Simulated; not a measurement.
## Convergence of a linear-scaling basis for GaN(111) slab, H on both faces (54 atoms)

Wanted: errors and times of a linear-scaling basis for GaN(111) slab, H on both faces (54 atoms). A setting counts as converged where the r.m.s. difference of forces stays under 1 % of the r.m.s. force.

Main program and level: unnamed code; Kohn-Sham DFT, PBE, PAW (set soft_2), plane waves.

## 1. Set-up

The cell holds 54 atoms: 18 Ga, 18 N and 18 H. Its edges and angles: a = 9.546 Å, b = 9.546 Å, c = 17.828 Å, α = 90.0°, β = 90.0°, γ = 120.0°. It derives from GaN (zinc-blende). Zinc-blende GaN (a = 4.5 Å), (111) slab of 4 atomic planes, 3 x 3 surface cells, H on the broken bonds of both faces, 12 Å of vacuum; displaced by a Gaussian of 0.02 Å. Regions: slab, 36 atoms (18 Ga and 18 N); hydrogen, 18 atoms (18 H). Vacuum lies along c.

Structure file:

```xyz
54
Lattice="9.5459 0.0000 0.0000 -4.7730 8.2670 0.0000 0.0000 0.0000 17.8276" Properties=species:S:1:pos:R:3
Ga    0.0038    7.3406    7.6728
N    -0.0040    5.5074    7.0246
Ga   -1.5895    6.4334   10.2689
N     0.0287    7.3360    9.6126
Ga    1.6143    4.5719    7.6480
N     1.5961    2.7692    7.0146
Ga    0.0151    3.7040   10.2660
N     1.5611    4.5988    9.6116
Ga    3.1505    7.3410    7.6858
N     3.1692    5.5062    6.9941
Ga    1.6220    6.4326   10.2746
N     3.1973    7.3508    9.6388
Ga    3.1802    1.8599    7.6195
N     3.1870    0.0052    7.0161
Ga    1.5827    0.8813   10.2528
N     3.2249    1.8437    9.6171
Ga    4.7753    4.5951    7.6780
N     4.7617    2.7437    6.9859
Ga    3.1589    3.6752   10.2469
N     4.7727    4.5880    9.6451
Ga   -3.1830    7.3507    7.6391
N    -3.1743    5.5077    7.0169
Ga    4.7728    6.4475   10.2765
N    -3.2271    7.3577    9.6146
Ga    6.3651    1.8176    7.6571
N     1.5745    8.2514    7.0415
Ga    4.7857    0.9405   10.2386
N     6.3584    1.8169    9.6495
Ga   -1.5588    4.6300    7.6660
N    -1.5399    2.7991    6.9882
Ga    6.3788    3.6600   10.2564
N    -1.6112    4.5897    9.6360
Ga   -0.0057    1.8016    7.6903
N     9.5345    0.0002    7.0303
Ga    7.9443    0.9059   10.2842
N    -0.0022    1.8231    9.6189
H    -0.0063    5.5026    6.0375
H    -1.6010    6.4070   11.8201
H     1.6134    2.7294    5.9983
H    -0.0021    3.6624   11.8138
H     3.1783    5.5540    5.9835
H     1.5775    6.4617   11.8628
H     3.1740    0.0237    6.0152
H     1.5721    0.9096   11.7935
H     4.7863    2.7691    6.0068
H     3.2057    3.6639   11.8195
H     6.3540    5.5206    5.9995
H     4.7436    6.4216   11.8250
H     1.5571    8.2626    5.9904
H     4.7462    0.9018   11.8527
H     7.9570    2.7448    5.9881
H     6.3968    3.7182   11.8213
H     4.7308    8.2536    5.9514
H     7.9580    0.8899   11.8331
```

What the set-up can't give: Caps of real hydrogen don't mimic the fractional bonds of a polar compound, so surface states and strained caps may belong to the model. Beside vacuum, support functions can miss their usual error bounds without a warning.

## 2. Plane-wave single point

The first run uses the default basis; a harder plane-wave run follows as the reference for the support functions.

Contents of input.yaml:

```yaml
crystal:
  lattice:
    - [9.54594, 0.0, 0.0]
    - [-4.77297, 8.26703, 0.0]
    - [0.0, 0.0, 17.8276]
  atoms:
    - { symbol: Ga, position: [0.44437, 0.88794, 0.43039] }
    - { symbol: "N", position: [0.33268, 0.66619, 0.39403] }
    - { symbol: Ga, position: [0.22259, 0.7782, 0.57601] }
    - { symbol: "N", position: [0.4467, 0.88738, 0.5392] }
    [... 44 atom lines left out ...]
    - { symbol: H, position: [0.66285, 0.99946, 0.33602] }
    - { symbol: H, position: [0.55174, 0.10908, 0.66485] }
    - { symbol: H, position: [0.99956, 0.33202, 0.33589] }
    - { symbol: H, position: [0.89499, 0.44976, 0.66309] }
    - { symbol: H, position: [0.99477, 0.99838, 0.33383] }
    - { symbol: H, position: [0.88748, 0.10765, 0.66375] }
kpoints:
  mp_grid: { grid: [2, 2, 1] }
hamiltonian:
  xc: pbe
scf:
  occupations: { method: fermi_dirac, width: 0.025 }
output:
  forces: true
  populations: true
  dos:
    method: { smearing: { sigma: 0.08 } }
    de: 0.1
    projected:
      site_lists:
        Ga: [Ga]
        H: [H]
        "N": ["N"]
        slab: [0, 1, 2, 3, 4, 5, 6, 7, 8, 9, 10, 11, 12, 13, 14, 15, 16, 17, 18, 19, 20, 21, 22, 23, 24, 25, 26, 27, 28, 29, 30, 31, 32, 33, 34, 35]
        hydrogen: [36, 37, 38, 39, 40, 41, 42, 43, 44, 45, 46, 47, 48, 49, 50, 51, 52, 53]
  eigenvalues: true
  write_density: true
  write_potential: true
  volumetric_format: npy
  elf: true
```

Launch:

```
> dft run input.yaml --threads 4 --pin off --max-ram 8192MiB --backend cpu --events-out ev --progress --plain --runs-dir out
```

Numbers of over 12 decimals in the logs are rounded to 6 here.

The program printed:

```text
Engine: dft, x86_64-unknown-linux-gnu
Pseudopotentials: kind: paw
Pseudopotential: Ga, paw, valence charge 13, recommended cutoff 420 eV (normal), Ga.paw
Pseudopotential: N, paw, valence charge 5, recommended cutoff 420 eV (normal), N.paw
Pseudopotential: H, paw, valence charge 1, recommended cutoff 420 eV (normal), H.paw
[... 5 lines on functional and potentials left out ...]
Crystal: 54 atoms, lattice volume = 1406.893 Å³
Basis set: ecut = 420 eV, 27479 PW (Γ), exchange–correlation on 128×128×240 points (8 copies of the dense FFT grid, shifted against one another)
Bands: 225, of which v1, the nominal top of the filled ones, is band 171 counted from 1 (170 counted from 0)
Symmetry: 1 space group operations
Space group: P1 (ITA 1), of the structure as read, at distance tolerance 1.1e-4 Å
k-points: 4
[... 7 lines on functional and potentials left out ...]
Initial density: superposition of atomic densities (neutral atoms: chi_scale 0, normalization atom), corrected by the library's trained network
Initial wavefunctions: pseudopotential atomic-orbital guess
Functional: x = pbe(κ = 0.804, μ = 0.219515), c = pbe(β = 0.066725)
SCF iter   1: F=—  HF=-75304.740443 eV  |F-HF|=—  |Δ(HF+E_count)|=         —  Δρ=3.50e-3  dr2=1.80e0  ethr=1.77e-3  ⟨swp⟩=6.0  Hψ=3637  notcnv=0  defer=150
preconditioner: auto → Resta (q_TF=auto, 2.155 Å⁻¹)  ε∞=2.3  [insulator: Δε(μ)=2.012 eV  Ē_g=16.100 eV  σ=0.025 eV  W_gap=1.00  n_scr=246 (ndim 8)  ℏωp=18.3 eV  f_vac=0.589  D(μ)=0.00/eV (n_scr^D=0)  ε∞_Penn≈2.3  vacuum switching on, ρ_ref=1.9e-2 e/Å³]
SCF iter   2: F=—  HF=-75304.307730 eV  |F-HF|=—  |Δ(HF+E_count)|=   4.33e-1  Δρ=1.85e-3  dr2=1.45e-1  ethr=5.25e-4  ⟨swp⟩=2.0  Hψ=1112  notcnv=0  defer=189
SCF iter   3: F=—  HF=-75304.282027 eV  |F-HF|=—  |Δ(HF+E_count)|=   2.57e-2  Δρ=1.19e-3  dr2=1.89e-2  ethr=4.25e-5  ⟨swp⟩=2.2  Hψ=994  notcnv=0  defer=189
SCF iter   4: F=—  HF=-75304.282834 eV  |F-HF|=—  |Δ(HF+E_count)|=   8.07e-4  Δρ=6.38e-4  dr2=6.96e-3  ethr=5.52e-6  ⟨swp⟩=2.0  Hψ=1417  notcnv=0  defer=189
SCF iter   5: F=—  HF=-75304.282004 eV  |F-HF|=—  |Δ(HF+E_count)|=   8.30e-4  Δρ=1.85e-4  dr2=6.83e-4  ethr=2.04e-6  ⟨swp⟩=2.0  Hψ=1387  notcnv=0  defer=189
SCF iter   6: F=—  HF=-75304.281922 eV  |F-HF|=—  |Δ(HF+E_count)|=   8.21e-5  Δρ=5.85e-5  dr2=3.18e-5  ethr=2.00e-7  ⟨swp⟩=2.0  Hψ=1357  notcnv=0  defer=189
SCF iter   7: F=—  HF=-75304.282331 eV  |F-HF|=—  |Δ(HF+E_count)|=   4.09e-4  Δρ=2.61e-5  dr2=1.00e-5  ethr=9.30e-9  ⟨swp⟩=2.0  Hψ=1584  notcnv=0  defer=189
SCF iter   8: F=—  HF=-75304.282334 eV  |F-HF|=—  |Δ(HF+E_count)|=   2.91e-6  Δρ=9.34e-6  dr2=1.19e-6  ethr=2.94e-9  ⟨swp⟩=2.0  Hψ=1357  notcnv=0  defer=189
SCF iter   9: F=-75304.282334 eV  HF=-75304.282334 eV  |F-HF|=5.24e-8  |Δ(HF+E_count)|=   2.60e-7  Δρ=2.77e-6  dr2=7.93e-8  ethr=2.92e-11  ⟨swp⟩=28.8  Hψ=10082  notcnv=0
SCF 1 converged in 9 iterations: F = -75304.282334 eV  dr2 = 7.93e-8
  greatest PAW one-centre occupation: 0.995 electrons in one spin orbital (limit 2), on the Ga atom at site 32 (counted from 0), in its partial waves of l = 2
WARN: The output density's exchange-correlation potential varies sharply where the density is thin. Do not read a vacuum level from v_tot or v_xc, or from such a field of the output density. On a cell that repeats whose density bears no net charge and no dipole along the vacuum's axis use v_es (v_loc + v_h of the components); [...]
SCF converged after 9 iterations
Free energy (F): -75304.282334 eV
Harris-Foulkes:  -75304.282334 eV  (|F-HF|=5.24e-8)
Internal energy: -75304.282334 eV  (E = F + TS)
E sigma→0 (E₀):  -75304.282334 eV
Fermi energy:    0.224314 eV
--- Per-component energies (eV) ---
  E_band       = -3571.602862
  E_kinetic    = 4703.514971
  E_local      = -235895.407112  (includes V_loc(G=0)·N_el)
  E_nonlocal   = 8552.609105
  E_hartree    = 114769.849576
  E_xc         = -2480.892337
  E_vxc        = -2622.213772  (∫ρ·V_xc dr)
  E_paw        = -38156.503641  (= ΣΔE_a)
  E_vpaw       = -7849.795044  (= ΣTr[D̂ρ^β])
  E_aug_tail   = -0.021174  (compensation charges beyond the density's cutoff)
  E_ewald      = 73202.568278
  E_smearing   = -0.000000  (= −TS)
  E_closure    = 0.000000  (closes the sum)
  Σ components = -75304.282334   (vs F -75304.282334, Δ=0.00e0)
--- Forces (eV/Å), atoms counted from 1 ---
  atom   1  Ga    -0.33906392    -0.08845014     1.69586849
  atom   2  N      0.61094886     0.26918684     0.68583557
  atom   3  Ga    -0.09629653     0.15797200     1.30513662
  atom   4  N     -0.37680261     0.15767931    -1.99683145
  atom   5  Ga    -0.50054330     0.38888194     1.74875893
  atom   6  N     -0.23844681    -0.54381265    -0.55647551
  atom   7  Ga    -0.51607203    -0.61874496     1.42508576
  atom   8  N      0.68155062     0.14409299    -2.40278187
  atom   9  Ga     0.49299692    -0.14765454     1.55912221
  atom  10  N      0.31037896     0.23084594    -0.03140734
  atom  11  Ga    -0.36665210    -0.04415005     1.93599060
  atom  12  N     -0.27546419    -0.07867022    -2.52055954
  atom  13  Ga     0.06018156    -0.36828263     2.39184512
  atom  14  N     -0.06634419    -0.01421795     0.20027893
[...]
atom  53  H      0.06521139     0.08514077     1.62983786
  atom  54  H      0.00642332     0.02241185     0.15172408
  max |Σ_I F_I| component: 1.37e-4 eV/Å
--- Band table (eV) ---
  k-point 0: bands = ["-18.0216", "-17.6330", "-17.5836", "-17.5365", [... 209 levels ...], "6.7510", "6.7834", "6.7963", "6.8766", "7.1621", "7.1718", "7.1839", "7.2075", "7.2298", "7.2500", "7.2854", "7.3106"]
[...]
--- Löwdin populations: 54 sites ---
  site symbol       q [e]
     0     Ga     12.2053
     1      N      5.7521
     2     Ga     12.4038
[...]
53      H      1.0693
  spilling = 0.003412 (of n_electrons = 342.000000)
```

Wall time 29 s (4 threads of Intel Xeon Platinum 8488C (Sapphire Rapids), shared host); peak memory 5.6 GiB.

The program notes that the exchange-correlation potential is rough where the density is thin.

The run gave:

| Property | Result |
| --- | --- |
| free energy | -75304.2823 eV |
| free energy per atom | -1394.5237 eV/atom |
| SCF cycles | 9 |
| r.m.s. force component | 0.9735 eV/Å |
| longest force | 2.964 eV/Å |
| Fermi energy | 0.2243 eV |
| gap (highest filled to lowest empty level) | 1.477 eV |
| spilling of the projection | 0.003412 |

The r.m.s. force component of 0.97 eV/Å sets the scale for the differences below.

## 3. Plane waves at 750 eV (750 eV)

The grid of the support functions holds more waves than the default cutoff, so they are judged against a harder plane-wave run.

input.yaml, the sections that differ from step 2:

```yaml
output:
  forces: true
  eigenvalues: true
basis:
  ecutwfc: "750 eV"
# crystal, kpoints, hamiltonian, scf: as in step 2
```

The program printed:

```text
[...]
Crystal: 54 atoms, lattice volume = 1406.893 Å³
Basis set: ecut = 750 eV, 65635 PW (Γ), exchange–correlation on 180×180×320 points (8 copies of the dense FFT grid, shifted against one another)
Bands: 225, of which v1, the nominal top of the filled ones, is band 171 counted from 1 (170 counted from 0)
Symmetry: 1 space group operations
[...]
k-points: 4
[...]
SCF iter   1: F=—  HF=-75304.942586 eV  |F-HF|=—  |Δ(HF+E_count)|=         —  Δρ=3.54e-3  dr2=1.78e0  ethr=1.77e-3  ⟨swp⟩=6.2  Hψ=4206  notcnv=0  defer=80
[...]
SCF iter   3: F=—  HF=-75304.473415 eV  |F-HF|=—  |Δ(HF+E_count)|=   3.83e-2  Δρ=1.20e-3  dr2=1.93e-2  ethr=4.19e-5  ⟨swp⟩=3.0  Hψ=1331  notcnv=0  defer=81
automatic band count: iteration 3 solves 198 bands in place of 225: the levels show a gap, and the empty bands left out lie too high to hold charge; the band table lists the bands solved (type scf.n_extra_bands for more)
SCF iter   4: F=—  HF=-75304.471906 eV  |F-HF|=—  |Δ(HF+E_count)|=   1.51e-3  Δρ=6.34e-4  dr2=6.72e-3  ethr=5.65e-6  ⟨swp⟩=2.0  Hψ=1422  notcnv=0  defer=81
[...]
SCF iter   9: F=-75304.470161 eV  HF=-75304.470161 eV  |F-HF|=5.95e-8  |Δ(HF+E_count)|=   1.51e-7  Δρ=2.14e-6  dr2=3.90e-8  ethr=2.92e-11  ⟨swp⟩=16.8  Hψ=5126  notcnv=0
SCF 1 converged in 9 iterations: F = -75304.470161 eV  dr2 = 3.90e-8
[...]
SCF converged after 9 iterations
Free energy (F): -75304.470161 eV
[...]
Internal energy: -75304.470161 eV  (E = F + TS)
E sigma→0 (E₀):  -75304.470161 eV
Fermi energy:    0.224054 eV
[...]
Σ components = -75304.470161   (vs F -75304.470161, Δ=0.00e0)
--- Forces (eV/Å), atoms counted from 1 ---
  atom   1  Ga    -0.33911166    -0.08837289     1.69684110
  atom   2  N      0.61116827     0.26917985     0.67450415
  atom   3  Ga    -0.09650459     0.15804172     1.30634780
  atom   4  N     -0.37695303     0.15781930    -1.99743862
[...]
atom  54  H      0.00640088     0.02254113     0.14973954
  max |Σ_I F_I| component: 2.98e-4 eV/Å
--- Band table (eV) ---
[...]
```

Run time: 46 s. Hardware: 4 threads; peak memory 5.3 GiB; 2.9 min of CPU time.

The program notes that it cut back its work space to fit the memory limit.

Forces differ from the reference by 3.6 meV/Å r.m.s., 0.37 % of their size, within a tolerance of 1 %; the energy by -3.5 meV/atom. It took 46 s and 9 cycles; the reference's time can't be set against it, since the two runs asked for unlike analyses.

## 4. Support functions medium

With localised support functions most steps grow linearly with size, though the diagonalisation grows faster unless the density matrix is cut; this run measures error and cost at this size. Besides, the program derives a nominal cutoff of 420 eV for this run, against the reference's 750.

This step: Kohn-Sham DFT, PBE, PAW (set soft_2), localised support functions (medium).

input.yaml, the sections that differ from step 3:

```yaml
scf:
  occupations: { method: fermi_dirac, width: 0.025 }
  eigensolver: { kind: { support_functions: { accuracy: medium } } }
  mixing: { beta: 0.4 }
  max_iter: 150
output:
  forces: true
# crystal, kpoints, hamiltonian: as in step 3
# basis: removed
```

The program printed:

```text
Warning: scf.eigensolver.kind.support_functions: disabling space-group detection — the functions' gradient is summed over unrotated k-points, so no spatial operation reduces the k-mesh or symmetrises the density; time reversal is kept, so that k and −k are solved as one point where they differ and the mesh holds both, and exact exchange and, on two spinor components, a DFT+U term hold to it where the run has them: [...]
settings of this run that can trade accuracy for cost: scf.eigensolver.kind.support_functions [...]
[...]
Crystal: 54 atoms, lattice volume = 1406.893 Å³
Basis set: ecut = 420 eV, 27479 PW (Γ), exchange–correlation on 128×128×240 points (8 copies of the dense FFT grid, shifted against one another)
Bands: 206, of which v1, the nominal top of the filled ones, is band 171 counted from 1 (170 counted from 0)
Symmetry: 1 space group operations
k-points: 4
[...]
SCF iter   1: F=—  HF=-75322.422835 eV  |F-HF|=—  |Δ(HF+E_count)|=         —  Δρ=8.52e-2  dr2=1.25e2  ethr=1.00e-1
[...]
SCF iter  12: F=—  HF=-75304.475946 eV  |F-HF|=—  |Δ(HF+E_count)|=   7.68e-4  Δρ=1.36e-5  dr2=1.92e-6  ethr=1.90e-9  κ⁻¹=2.4e-7(r=7)
SCF iter  13: F=-75304.475949 eV  HF=-75304.475948 eV  |F-HF|=6.79e-7  |Δ(HF+E_count)|=   2.05e-6  Δρ=5.25e-6  dr2=2.79e-7  ethr=5.62e-10
SCF 1 converged in 13 iterations: F = -75304.486659 eV  dr2 = 2.79e-7
[...]
SCF converged after 13 iterations
Stability not checked: this state was not tested for a lower state beside it, because the mixer in use, unlike msr1, does not test its closes by its own steps (another_mixer; see scf.mixing.algorithm and scf.lower_state_search)
Free energy (F): -75304.486659 eV
[...]
Internal energy: -75304.486659 eV  (E = F + TS)
E sigma→0 (E₀):  -75304.486659 eV
Fermi energy:    0.224197 eV
[...]
Σ components = -75304.486659   (vs F -75304.486659, Δ=0.00e0)
--- Forces (eV/Å), atoms counted from 1 ---
  atom   1  Ga    -0.33881528    -0.08826877     1.69695376
  atom   2  N      0.61067885     0.26938290     0.67195900
  atom   3  Ga    -0.09659274     0.15771266     1.30625332
  atom   4  N     -0.37745700     0.15782776    -1.99825209
[...]
atom  54  H      0.00665724     0.02242423     0.14969926
  max |Σ_I F_I| component: 4.10e-3 eV/Å
--- Band table (eV) ---
[...]
guard bands above this table: 30 of the run's 206 bands (output.publish_guard_bands: true publishes all)
[...]
```

It took 68 s on 4 threads; peak memory 2.8 GiB.

The program notes that the band table was not solved further than the SCF left it and it switched symmetry off.

Keys that differ from the reference: basis.ecutwfc removed, support_functions.accuracy = "medium", scf.max_iter = 150 and scf.mixing.beta = 0.4.

Forces differ from the reference by 0.9 meV/Å r.m.s., 0.092 % of their size, well within a tolerance of 1 %; the energy by -0.31 meV/atom. It took 1.5 times the reference's time (shared host, so rough). The two runs also began from different starting densities, which bears on cycles and time.

## 5. Support functions low

With localised support functions most steps grow linearly with size, though the diagonalisation grows faster unless the density matrix is cut; this run measures error and cost at this size. Besides, the program derives a nominal cutoff of 420 eV for this run, against the reference's 750.

This step: Kohn-Sham DFT, PBE, PAW (set soft_2), localised support functions (low).

input.yaml, the sections that differ from step 4:

```yaml
scf:
  occupations: { method: fermi_dirac, width: 0.025 }
  eigensolver: { kind: { support_functions: { accuracy: low } } }
  mixing: { beta: 0.4 }
  max_iter: 150
# crystal, kpoints, hamiltonian, output: as in step 4
```

The program printed:

```text
[...]
Crystal: 54 atoms, lattice volume = 1406.893 Å³
Basis set: ecut = 420 eV, 27479 PW (Γ), exchange–correlation on 128×128×240 points (8 copies of the dense FFT grid, shifted against one another)
Bands: 206, of which v1, the nominal top of the filled ones, is band 171 counted from 1 (170 counted from 0)
Symmetry: 1 space group operations
k-points: 4
[...]
SCF iter   1: F=—  HF=-75322.410123 eV  |F-HF|=—  |Δ(HF+E_count)|=         —  Δρ=8.52e-2  dr2=1.25e2  ethr=1.00e-1
[...]
SCF iter  10: F=—  HF=-75304.473222 eV  |F-HF|=—  |Δ(HF+E_count)|=   1.38e-3  Δρ=7.41e-5  dr2=8.09e-5  ethr=7.67e-8  κ⁻¹=1.4e-7(r=7)
SCF iter  11: F=-75304.474262 eV  HF=-75304.474259 eV  |F-HF|=2.94e-6  |Δ(HF+E_count)|=   1.04e-3  Δρ=2.27e-5  dr2=6.41e-6  ethr=2.36e-8
SCF 1 converged in 11 iterations: F = -75304.486654 eV  dr2 = 6.41e-6
[...]
SCF converged after 11 iterations
[...]
Free energy (F): -75304.486654 eV
[...]
Internal energy: -75304.486654 eV  (E = F + TS)
E sigma→0 (E₀):  -75304.486654 eV
Fermi energy:    0.223911 eV
[...]
Σ components = -75304.486654   (vs F -75304.486654, Δ=0.00e0)
--- Forces (eV/Å), atoms counted from 1 ---
  atom   1  Ga    -0.33864762    -0.08825695     1.69671305
  atom   2  N      0.61044882     0.26950359     0.67212585
  atom   3  Ga    -0.09657040     0.15771359     1.30630053
  atom   4  N     -0.37761669     0.15785825    -1.99824933
[...]
atom  54  H      0.00670149     0.02233968     0.14966558
  max |Σ_I F_I| component: 5.11e-3 eV/Å
--- Band table (eV) ---
[...]
```

The job ended after 61 s (4 threads; peak memory 2.7 GiB).

Keys that differ from the reference: basis.ecutwfc removed, support_functions.accuracy = "low", scf.max_iter = 150 and scf.mixing.beta = 0.4.

Forces differ from the reference by 0.92 meV/Å r.m.s., 0.094 % of their size, well within a tolerance of 1 %; the energy by -0.31 meV/atom. It took 1.3 times the reference's time (shared host, so rough). The two runs also began from different starting densities, which bears on cycles and time.

[end of part 1 of 3]

[Logs are printed without paths, hosts, clocks, repeated set-up lines and the standing remarks that a program may print on its own settings, such as how far it seeks lower states.]

[Hosts, paths, dates, database ids (printed as entryN), source tags and the programs' standing remarks are cut or masked in the printed files.]
